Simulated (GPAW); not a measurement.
**1T-MnBr2 monolayer in an electric field**

Wanted: the out-of-plane polarisability of 1T-MnBr2 monolayer.

Program: GPAW 26.7.0. Level of theory: GPAW, PAW setups; layer in a repeated cell with vacuum, relaxation of atoms and in-plane cell, in the first sound run; inputs show where later runs differ. Results are calculated unless marked as measured.

## Step 1: Set-up

The cell holds 3 atoms: 2 Br and 1 Mn. Its edges and angles: a = 3.534 Å, b = 3.534 Å, c = 19.027 Å, α = 90.0°, β = 90.0°, γ = 120.0°. Vacuum lies along c.

## Step 2: Relaxing the atoms

The atoms are relaxed first, since the surface dipole, and with it the work function, follows the positions of the outer layers.

Input file run.py:

```python
import json
import numpy as np
from ase import Atoms
from ase.filters import FrechetCellFilter
from ase.optimize import BFGS
from gpaw import GPAW, PW

slab = Atoms(
    ['Br', 'Mn', 'Br'],
    positions=[
        [1.76718, 1.02028, 8.00000],
        [0.00000, 0.00000, 9.51336],
        [-0.00000, 2.04056, 11.02672]],
    cell=[[3.53435, 0.0, 0.0], [-1.76718, 3.06084, 0.0], [0.0, 0.0, 19.0267]],
    pbc=[True, True, True],
    magmoms=[0.0, 4.0, 0.0])

slab.calc = GPAW(mode=PW(600), xc='PBE', kpts={'size': (9, 9, 1), 'gamma': True},
                 occupations={'name': 'fermi-dirac', 'width': 0.05}, nbands='160%',
                 convergence={'density': 1e-05}, maxiter=200,
                 symmetry={'tolerance': 1e-3}, txt='slab.txt')
result = {}
# The in-plane cell is free; stress needs a cell that repeats along all three vectors
path = []
opt = BFGS(FrechetCellFilter(slab, mask=[1, 1, 0, 0, 0, 1]), maxstep=0.2)
opt.attach(lambda: path.append((slab.get_potential_energy(), slab.positions.tolist(), slab.get_forces().tolist())))
result['relaxed'] = bool(opt.run(fmax=0.02, steps=45))
result['path'] = path
result['cell'] = slab.cell.tolist()
print('in-plane lattice', slab.cell.cellpar().round(4)[[0, 1, 5]])
energy = slab.get_potential_energy()
fermi = slab.calc.get_fermi_level()
v = slab.calc.get_electrostatic_potential().mean((0, 1)) - fermi
n = slab.calc.get_pseudo_density().mean((0, 1))
L = slab.cell[2, 2]
z = np.arange(len(v)) * L / len(v)
low, high = slab.positions[:, 2].min(), slab.positions[:, 2].max()
below, above = np.interp([low - 5.8, high + 5.8], z, v)
slopes = [np.interp(x, z, np.gradient(v, z)) for x in (low - 5.8, high + 5.8)]
eps = np.array([[slab.calc.get_eigenvalues(k, s) for k in range(len(slab.calc.get_ibz_k_points()))]
                for s in range(slab.calc.get_number_of_spins())]) - fermi
top, bottom = eps[eps < 0].max(), eps[eps > 0].min()
dipole = slab.get_dipole_moment()[2]
print(f'energy {energy:.4f} eV, Fermi level {fermi:.4f} eV, dipole {dipole:.5f} e A')
print(f'potential 5.8 A off the faces, from the Fermi level: lower {below:.4f} eV, upper {above:.4f} eV')
print(f'slope of the potential there: lower {slopes[0]:.5f}, upper {slopes[1]:.5f} eV/A')
print(f'nearest levels on the mesh: {top:.4f} and {bottom:.4f} eV')
print('magnetic moment', round(slab.get_magnetic_moment(), 3))
result.update(energy=energy, fermi=fermi, dipole=dipole, below=below, above=above, slopes=slopes, edges=[top, bottom],
              z=z.tolist(), v=v.tolist(), n=n.tolist(), positions=slab.positions.tolist(),
              forces=slab.get_forces(apply_constraint=False).tolist(), moments=slab.get_magnetic_moments().tolist())
json.dump(result, open('result.json', 'w'))
```

Launch:

```
OMP_NUM_THREADS=1 OPENBLAS_NUM_THREADS=1 python run.py
```

What it wrote:

```text
Step          Energy          fmax
BFGS:    0      -14.710015        2.000403
BFGS:    1      -14.854159        1.665059
BFGS:    2      -15.170536        0.483329
BFGS:    3      -15.190302        0.283370
BFGS:    4      -15.197033        0.341686
BFGS:    5      -15.207080        0.366631
BFGS:    6      -15.223031        0.320592
BFGS:    7      -15.237352        0.180178
BFGS:    8      -15.242920        0.059075
BFGS:    9      -15.243498        0.010797
in-plane lattice [  3.8946   3.8946 120.    ]
energy -15.2435 eV, Fermi level -2.3882 eV, dipole 0.00015 e A
potential 5.8 A off the faces, from the Fermi level: lower 5.1908 eV, upper 5.1901 eV
slope of the potential there: lower 0.00016, upper 0.00013 eV/A
nearest levels on the mesh: -0.7947 and 0.8131 eV
magnetic moment 5.0
```

Elapsed: 7.8 min, on 1 thread of Intel Xeon 6975P-C (Granite Rapids), shared host; peak memory 0.54 GiB.

Numbers from this step:

| Item | Value |
| --- | --- |
| dipole along the normal | 1.47e-4 e·Å |
| levels nearest the Fermi level on the mesh | -0.7947, 0.8131 eV from the Fermi level |
| site moments | 0.09261, 4.333, 0.09261 μB |
| sum of the site moments | 4.519 μB |

Electrostatic potential energy of an electron (without an applied field's), less the Fermi level, planar mean against z:

```csv
z (Å),"electrostatic potential energy of an electron (without an applied field's), less the Fermi level, planar mean (eV)"
0,5.19
1,5.19
2,5.19
3,5.19
4,5.19
5,5.19
6,5.12
7,3.40
8,-11.6
9,-3.89
10,-4.13
11,-11.6
12,3.25
13,5.11
14,5.19
15,5.19
16,5.19
17,5.19
18,5.19
```

Table of pseudo valence density, planar mean by z:

z (Å), pseudo valence density, planar mean (e/Å³) and a bar from the least value:
```
     0.00       0.00 
     0.53       0.00 
     1.06       0.00 
     1.59       0.00 
     2.11       0.00 
     2.47       0.00 
     2.99       0.00 
     3.52       0.00 
     4.05       0.00 
     4.58       0.00 
     5.11       0.00 
     5.64       0.00 
     6.17       0.01 
     6.69       0.04 #
     7.05       0.11 ###
     7.58       0.30 ########
     8.10       0.31 ########
     8.63       0.33 ########
     9.16       0.74 ###################
     9.69       1.17 ##############################
    10.22       0.32 ########
    10.75       0.34 #########
    11.28       0.31 ########
    11.80       0.17 ####
    12.16       0.07 ##
    12.68       0.01 
    13.21       0.00 
    13.74       0.00 
    14.27       0.00 
    14.80       0.00 
    15.33       0.00 
    15.86       0.00 
    16.38       0.00 
    16.74       0.00 
    17.27       0.00 
    17.79       0.00 
    18.32       0.00 
    18.85       0.00
```

Site moment by atom:

```csv
atom,site moment (μB)
Br1,0.09
Mn2,4.33
Br3,0.09
```

The relaxation lowered the energy of the cell by 0.534 eV (energies extrapolated to zero smearing; the optimiser's log prints free energies). The largest force left on a free atom is 5.8e-4 eV/Å.

## Step 3: The slab's potential

With the geometry fixed, the planar mean of the potential gives the vacuum level on each side.

This step: GPAW, PAW setups; slab in vacuum (GPAW 26.7.0).

Changes to run.py since step 2:

```diff
@@ -3,4 +3,2 @@
 from ase import Atoms
-from ase.filters import FrechetCellFilter
-from ase.optimize import BFGS
 from gpaw import GPAW, PW
@@ -10,22 +8,15 @@
     positions=[
-        [1.76718, 1.02028, 8.00000],
-        [0.00000, 0.00000, 9.51336],
-        [-0.00000, 2.04056, 11.02672]],
-    cell=[[3.53435, 0.0, 0.0], [-1.76718, 3.06084, 0.0], [0.0, 0.0, 19.0267]],
-    pbc=[True, True, True],
+        [1.94731, 1.12428, 8.00000],
+        [-0.00000, -0.00000, 9.50815],
+        [0.00000, 2.24856, 11.01630]],
+    cell=[[3.89462, 0.0, 0.0], [-1.94731, 3.37284, 0.0], [0.0, 0.0, 19.0163]],
+    pbc=[True, True, False],
     magmoms=[0.0, 4.0, 0.0])
 
-slab.calc = GPAW(mode=PW(600), xc='PBE', kpts={'size': (9, 9, 1), 'gamma': True},
+slab.calc = GPAW(mode=PW(400), xc='PBE', kpts={'size': (9, 9, 1), 'gamma': True},
                  occupations={'name': 'fermi-dirac', 'width': 0.05}, nbands='160%',
                  convergence={'density': 1e-05}, maxiter=200,
+                 poissonsolver={'dipolelayer': 'xy'},
                  symmetry={'tolerance': 1e-3}, txt='slab.txt')
 result = {}
-# The in-plane cell is free; stress needs a cell that repeats along all three vectors
-path = []
-opt = BFGS(FrechetCellFilter(slab, mask=[1, 1, 0, 0, 0, 1]), maxstep=0.2)
-opt.attach(lambda: path.append((slab.get_potential_energy(), slab.positions.tolist(), slab.get_forces().tolist())))
-result['relaxed'] = bool(opt.run(fmax=0.02, steps=45))
-result['path'] = path
-result['cell'] = slab.cell.tolist()
-print('in-plane lattice', slab.cell.cellpar().round(4)[[0, 1, 5]])
 energy = slab.get_potential_energy()
```

What it wrote:

```text
energy -15.2234 eV, Fermi level -2.3862 eV, dipole -0.00003 e A
potential 5.8 A off the faces, from the Fermi level: lower 5.1902 eV, upper 5.1902 eV
slope of the potential there: lower 0.00001, upper -0.00001 eV/A
nearest levels on the mesh: -0.7937 and 0.8122 eV
magnetic moment 5.0
```

Run time: 34 s. Hardware: 1 thread; peak memory 0.26 GiB.

Numbers from this step:

```
dipole along the normal                    : -2.90e-5 e·Å
levels nearest the Fermi level on the mesh : -0.7937, 0.8122 eV from the Fermi level
upper work function                        : 5.190 eV
lower work function                        : 5.190 eV
site moments                               : 0.09250, 4.332, 0.09250 μB
upper ionisation energy                    : 5.984 eV
sum of the site moments                    : 4.517 μB
```

Electrostatic potential energy of an electron (without an applied field's), less the Fermi level, planar mean against z:

```csv
z (Å),"electrostatic potential energy of an electron (without an applied field's), less the Fermi level, planar mean (eV)"
0,5.19
1,5.19
2,5.19
3,5.19
4,5.19
5,5.19
6,5.11
7,3.37
8,-11.6
9,-3.94
10,-4.09
11,-11.6
12,3.27
13,5.11
14,5.19
15,5.19
16,5.19
17,5.19
18,5.19
```

Pseudo valence density, planar mean against z:

z (Å), pseudo valence density, planar mean (e/Å³) and a bar from the least value:
```
     0.00       0.00 
     0.42       0.00 
     1.06       0.00 
     1.48       0.00 
     2.11       0.00 
     2.54       0.00 
     2.96       0.00 
     3.59       0.00 
     4.01       0.00 
     4.65       0.00 
     5.07       0.00 
     5.49       0.00 
     6.13       0.01 
     6.55       0.02 #
     7.18       0.16 ####
     7.61       0.31 ########
     8.03       0.30 ########
     8.66       0.32 #########
     9.09       0.59 ################
     9.72       1.09 ##############################
    10.14       0.35 ##########
    10.78       0.33 #########
    11.20       0.30 ########
    11.62       0.25 #######
    12.25       0.05 #
    12.68       0.01 
    13.31       0.00 
    13.73       0.00 
    14.16       0.00 
    14.79       0.00 
    15.21       0.00 
    15.85       0.00 
    16.27       0.00 
    16.69       0.00 
    17.33       0.00 
    17.75       0.00 
    18.38       0.00 
    18.80       0.00
```

The layer is gapped, so the Fermi level lies somewhere inside the gap, set by smearing and numerics, and these work functions are no property of the material; the band edges below the vacuum level are. The potential is flat to 7.8e-6 eV/Å where it is read, so the vacuum is wide enough.

## Step 4: Field on

A uniform field along the normal polarises the slab; the atoms stay fixed, so this is the electronic response alone.

Changes to run.py since step 3:

```diff
@@ -4,2 +4,3 @@
 from gpaw import GPAW, PW
+from gpaw.external import ConstantElectricField
 
@@ -19,2 +20,3 @@
                  poissonsolver={'dipolelayer': 'xy'},
+                 external=ConstantElectricField(-0.2, [0, 0, 1]),
                  symmetry={'tolerance': 1e-3}, txt='slab.txt')
```

What it wrote:

```text
energy -15.2300 eV, Fermi level -2.3871 eV, dipole -0.06604 e A
potential 5.8 A off the faces, from the Fermi level: lower 4.7368 eV, upper 5.6468 eV
slope of the potential there: lower 0.00002, upper 0.00001 eV/A
nearest levels on the mesh: -0.7935 and 0.8117 eV
magnetic moment 5.0
```

Run time: 2 min. Hardware: 1 thread; peak memory 0.4 GiB.

Numbers from this step:

| Quantity | Value |
| --- | --- |
| dipole along the normal | -0.06604 e·Å |
| levels nearest the Fermi level on the mesh | -0.7935, 0.8117 eV from the Fermi level |
| site moments | 0.09410, 4.332, 0.09089 μB |
| potential below the slab, the applied field's own ramp left out | 4.737 eV from the Fermi level |
| potential above the slab, the applied field's own ramp left out | 5.647 eV from the Fermi level |

The electrostatic potential energy of an electron (without an applied field's), less the Fermi level, planar mean by z:

z (Å), electrostatic potential energy of an electron (without an applied field's), less the Fermi level, planar mean (eV) and a bar from the least value:
```
        0        5.2 #############################
        1        4.7 ############################
        2        4.7 ############################
        3        4.7 ############################
        4        4.7 ############################
        5        4.7 ############################
        6        4.7 ############################
        7        3.0 #########################
        8      -11.8 
        9       -4.0 #############
       10       -4.0 #############
       11      -11.4 #
       12        3.7 ###########################
       13        5.6 ##############################
       14        5.6 ##############################
       15        5.6 ##############################
       16        5.6 ##############################
       17        5.6 ##############################
       18        5.6 ##############################
```

Force by atom:

```csv
atom,x (eV/Å),y (eV/Å),z (eV/Å),size
Br1,0.0000,-0.0002,0.0373,0.0373
Mn2,0.0000,0.0000,-0.0788,0.0788
Br3,0.0000,0.0002,0.0415,0.0415
```

The dipole is now -0.0660 e Å, against -2.9e-5 in the run without a field.

## Step 5: In a field

Changes to run.py since step 4:

```diff
@@ -20,3 +20,3 @@
                  poissonsolver={'dipolelayer': 'xy'},
-                 external=ConstantElectricField(-0.2, [0, 0, 1]),
+                 external=ConstantElectricField(-0.1, [0, 0, 1]),
                  symmetry={'tolerance': 1e-3}, txt='slab.txt')
```

What it wrote:

```text
energy -15.2251 eV, Fermi level -2.3863 eV, dipole -0.03302 e A
potential 5.8 A off the faces, from the Fermi level: lower 4.9630 eV, upper 5.4179 eV
slope of the potential there: lower 0.00001, upper -0.00000 eV/A
nearest levels on the mesh: -0.7938 and 0.8119 eV
magnetic moment 5.0
```

It took 2 min on 1 thread; peak memory 0.4 GiB.

This step gave:

```
dipole along the normal                                         : -0.03302 e·Å
levels nearest the Fermi level on the mesh                      : -0.7938, 0.8119 eV from the Fermi level
site moments                                                    : 0.09330, 4.332, 0.09169 μB
potential below the slab, the applied field's own ramp left out : 4.963 eV from the Fermi level
potential above the slab, the applied field's own ramp left out : 5.418 eV from the Fermi level
```

Electrostatic potential energy of an electron (without an applied field's), less the Fermi level, planar mean against z:

```csv
z (Å),"electrostatic potential energy of an electron (without an applied field's), less the Fermi level, planar mean (eV)"
0.0,5.19
0.5,4.96
1.0,4.96
1.5,4.96
2.0,4.96
2.5,4.96
3.0,4.96
3.5,4.96
4.0,4.96
4.5,4.96
5.0,4.96
5.5,4.95
6.0,4.89
6.5,4.60
7.0,3.17
7.5,-2.98
8.0,-11.7
8.5,-5.26
9.0,-3.98
9.5,-8.02
10.0,-4.06
10.5,-4.86
11.0,-11.5
11.5,-2.99
12.0,3.47
12.5,5.02
13.0,5.33
13.5,5.40
14.0,5.41
14.5,5.42
15.0,5.42
15.5,5.42
16.0,5.42
16.5,5.42
17.0,5.42
17.5,5.42
18.0,5.42
18.5,5.42
```

The dipole is now -0.0330 e Å, against -2.9e-5 in the run without a field.

## Step 6: In a field

Changes to run.py since step 5:

```diff
@@ -20,3 +20,3 @@
                  poissonsolver={'dipolelayer': 'xy'},
-                 external=ConstantElectricField(-0.1, [0, 0, 1]),
+                 external=ConstantElectricField(-0.05, [0, 0, 1]),
                  symmetry={'tolerance': 1e-3}, txt='slab.txt')
```

What it wrote:

```text
energy -15.2238 eV, Fermi level -2.3862 eV, dipole -0.01651 e A
potential 5.8 A off the faces, from the Fermi level: lower 5.0764 eV, upper 5.3039 eV
slope of the potential there: lower 0.00001, upper -0.00000 eV/A
nearest levels on the mesh: -0.7938 and 0.8120 eV
magnetic moment 5.0
```

It took 2.1 min on 1 thread; peak memory 0.4 GiB.

Electrostatic potential energy of an electron (without an applied field's), less the Fermi level, planar mean against z:

z (Å), electrostatic potential energy of an electron (without an applied field's), less the Fermi level, planar mean (eV) and a bar from the least value:
```
      0.0        5.2 ##############################
      0.5        5.1 ##############################
      1.0        5.1 ##############################
      1.5        5.1 ##############################
      2.0        5.1 ##############################
      2.5        5.1 ##############################
      3.0        5.1 ##############################
      3.5        5.1 ##############################
      4.0        5.1 ##############################
      4.5        5.1 ##############################
      5.0        5.1 ##############################
      5.5        5.1 ##############################
      6.0        5.0 #############################
      6.5        4.7 #############################
      7.0        3.3 ##########################
      7.5       -2.9 ###############
      8.0      -11.6 
      8.5       -5.2 ###########
      9.0       -4.0 ##############
      9.5       -8.0 ######
     10.0       -4.1 #############
     10.5       -4.9 ############
     11.0      -11.6 
     11.5       -3.1 ###############
     12.0        3.4 ###########################
     12.5        4.9 #############################
     13.0        5.2 ##############################
     13.5        5.3 ##############################
     14.0        5.3 ##############################
     14.5        5.3 ##############################
     15.0        5.3 ##############################
     15.5        5.3 ##############################
     16.0        5.3 ##############################
     16.5        5.3 ##############################
     17.0        5.3 ##############################
     17.5        5.3 ##############################
     18.0        5.3 ##############################
     18.5        5.3 ##############################
```

## Step 7: In a field

Changes to run.py since step 6:

```diff
@@ -20,3 +20,3 @@
                  poissonsolver={'dipolelayer': 'xy'},
-                 external=ConstantElectricField(-0.05, [0, 0, 1]),
+                 external=ConstantElectricField(0.05, [0, 0, 1]),
                  symmetry={'tolerance': 1e-3}, txt='slab.txt')
```

What it wrote:

```text
energy -15.2238 eV, Fermi level -2.3862 eV, dipole 0.01651 e A
potential 5.8 A off the faces, from the Fermi level: lower 5.3040 eV, upper 5.0765 eV
slope of the potential there: lower 0.00000, upper -0.00001 eV/A
nearest levels on the mesh: -0.7938 and 0.8121 eV
magnetic moment 5.0
```

Wall time 2 min (1 thread); peak memory 0.4 GiB.

The electrostatic potential energy of an electron (without an applied field's), less the Fermi level, planar mean by z:

z (Å), electrostatic potential energy of an electron (without an applied field's), less the Fermi level, planar mean (eV) and a bar from the least value:
```
        0        5.2 ##############################
        1        5.3 ##############################
        2        5.3 ##############################
        3        5.3 ##############################
        4        5.3 ##############################
        5        5.3 ##############################
        6        5.2 ##############################
        7        3.5 ###########################
        8      -11.5 
        9       -3.9 ##############
       10       -4.1 #############
       11      -11.7 
       12        3.2 ##########################
       13        5.0 #############################
       14        5.1 ##############################
       15        5.1 ##############################
       16        5.1 ##############################
       17        5.1 ##############################
       18        5.1 ##############################
```

## Step 8: In a field

Changes to run.py since step 7:

```diff
@@ -20,3 +20,3 @@
                  poissonsolver={'dipolelayer': 'xy'},
-                 external=ConstantElectricField(0.05, [0, 0, 1]),
+                 external=ConstantElectricField(0.1, [0, 0, 1]),
                  symmetry={'tolerance': 1e-3}, txt='slab.txt')
```

What it wrote:

```text
energy -15.2251 eV, Fermi level -2.3863 eV, dipole 0.03302 e A
potential 5.8 A off the faces, from the Fermi level: lower 5.4179 eV, upper 4.9630 eV
slope of the potential there: lower 0.00000, upper -0.00001 eV/A
nearest levels on the mesh: -0.7938 and 0.8119 eV
magnetic moment 5.0
```

The job ended after 2 min (1 thread; peak memory 0.4 GiB).

Electrostatic potential energy of an electron (without an applied field's), less the Fermi level, planar mean against z:

```csv
z (Å),"electrostatic potential energy of an electron (without an applied field's), less the Fermi level, planar mean (eV)"
0,5.19
1,5.42
2,5.42
3,5.42
4,5.42
5,5.41
6,5.34
7,3.57
8,-11.4
9,-3.90
10,-4.13
11,-11.8
12,3.07
13,4.89
14,4.96
15,4.96
16,4.96
17,4.96
18,4.96
```

The dipole is now 0.0330 e Å, against -2.9e-5 in the run without a field.

[end of part 1 of 2]

[Logs are printed without paths, hosts, clocks, repeated set-up lines and the standing remarks that a program may print on its own settings, such as how far it seeks lower states.]

[Hosts, paths, dates, database ids (printed as entryN), source tags and the programs' standing remarks are cut or masked in the printed files.]
